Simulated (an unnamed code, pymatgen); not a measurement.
**Be2BiSb2: calculated diffraction lines**

Space group I4/mmm (no. 139), a = 4.7004 Å, c = 9.9817 Å.

```csv
site,atom,x,y,z
2a,Bi,0,0,0
4e,Sb,1/2,1/2,0.1441
4d,Be,0,1/2,1/4
```

A made-up structure: cell and coordinates come from a PBE relaxation of a made-up starting structure.

Q: Which lines appear with Cu Kα (mean) X-rays, λ = 1.54184 Å between 0° and 80°, and how strong are they (lines of intensity 0.1 or more; no thermal factor)?

```tsv
2θ (°)	d (Å)	I	hkl
17.772	4.9908	10.4	002
20.890	4.2525	4.8	101
26.824	3.3236	88.2	110
32.363	2.7664	15.0	112
32.983	2.7157	100.0	103
38.298	2.3502	38.9	200
42.517	2.1262	5.3	202
44.023	2.0569	1.8	211
49.613	1.8375	11.2	105
51.419	1.7771	57.4	213
55.214	1.6636	4.0	006
55.278	1.6618	13.4	220
58.542	1.5767	2.2	222
59.744	1.5478	0.4	301
62.425	1.4877	12.6	116
62.484	1.4864	16.7	310
64.358	1.4476	10.4	215
65.526	1.4245	4.2	312
65.894	1.4175	13.7	303
69.187	1.3578	8.2	206
73.222	1.2927	0.5	321
76.321	1.2477	1.6	008
77.435	1.2325	3.1	305
78.859	1.2138	16.7	323
```

The strongest lines are 103 at 32.98°, 110 at 26.82° and 213 at 51.42°. These are simulated lines (pymatgen; kinematic powder X-ray diffraction, neutral independent atoms without anomalous dispersion, Lorentz-polarisation factor of an unpolarised beam without monochromator).

Intensity goes as |F|² × multiplicity × Lorentz-polarisation factor, with F = Σ f exp(−B s²) × Σ exp 2πi(hx + ky + lz) over the elements, s = sin θ/λ (f in electrons):

| hkl | s (Å⁻¹) | Bi: f·T × phase sum | Sb: f·T × phase sum | Be: f·T × phase sum | abs F | m | LP | I |
| --- | --- | --- | --- | --- | --- | --- | --- | --- |
| 103 | 0.184 | 71.54 × (2.00) | 41.94 × (3.64) | 2.17 × (0.00) | 295.9 | 8 | 22.0 | 100.0 |
| 112 | 0.181 | 71.82 × (2.00) | 42.14 × (-0.95) | 2.20 × (4.00) | 112.3 | 8 | 23.0 | 15.0 |
| 213 | 0.281 | 63.76 × (2.00) | 36.38 × (3.64) | 1.72 × (0.00) | 260.1 | 16 | 8.2 | 57.4 |

For 103, |F| is 93 % of what all atoms in phase would give; for 112 it is 35 %.

Q: Which lines appear with neutrons of λ = 2.0775 Å between 5° and 100°, and how strong are they (lines of intensity 2 or more; isotropic B of 0.92 Å² (Bi), 0.81 Å² (Sb) and 2.15 Å² (Be))?

```tsv
2θ (°)	d (Å)	I	hkl
24.026	4.9908	16.8	002
36.424	3.3236	3.4	110
44.110	2.7664	100.0	112
44.977	2.7157	77.9	103
49.198	2.4954	8.5	004
52.462	2.3502	99.7	200
58.489	2.1262	10.5	202
62.736	1.9956	30.9	114
68.848	1.8375	11.9	105
71.538	1.7771	70.2	213
74.767	1.7109	14.8	204
77.374	1.6618	50.5	220
82.418	1.5767	5.1	222
88.573	1.4877	64.9	116
88.669	1.4864	2.9	310
91.712	1.4476	16.1	215
93.635	1.4245	51.8	312
94.245	1.4175	24.6	303
97.352	1.3832	9.4	224
```

The strongest lines are 112 at 44.11°, 200 at 52.46° and 103 at 44.98°. These are simulated lines (pymatgen; kinematic powder neutron diffraction, constant wavelength, bound coherent scattering lengths of natural elements, Lorentz factor 1/(sin² θ cos θ), nuclear scattering alone).

Scattering powers: Bi Z = 83, b = 8.532 fm, Sb Z = 51, b = 5.57 fm and Be Z = 4, b = 7.79 fm.

What the underlying runs cost (Be2BiSb2), all on 4 threads of Arm Neoverse N1, shared host:

| program | run | level | atoms | k-mesh | cutoff | wall time |
| --- | --- | --- | --- | --- | --- | --- |
| pymatgen | X-ray powder pattern | – | – | – | – | 2.1 s |
| pymatgen | neutron powder pattern | – | – | – | – | 2.1 s |
| unnamed code | cell relaxation | PBE | 5 | 9×9×9 | 420 eV | 86 s |

[Logs are printed without paths, hosts, clocks, repeated set-up lines and the standing remarks that a program may print on its own settings, such as how far it seeks lower states.]

[A formula made up here can match a known compound.]
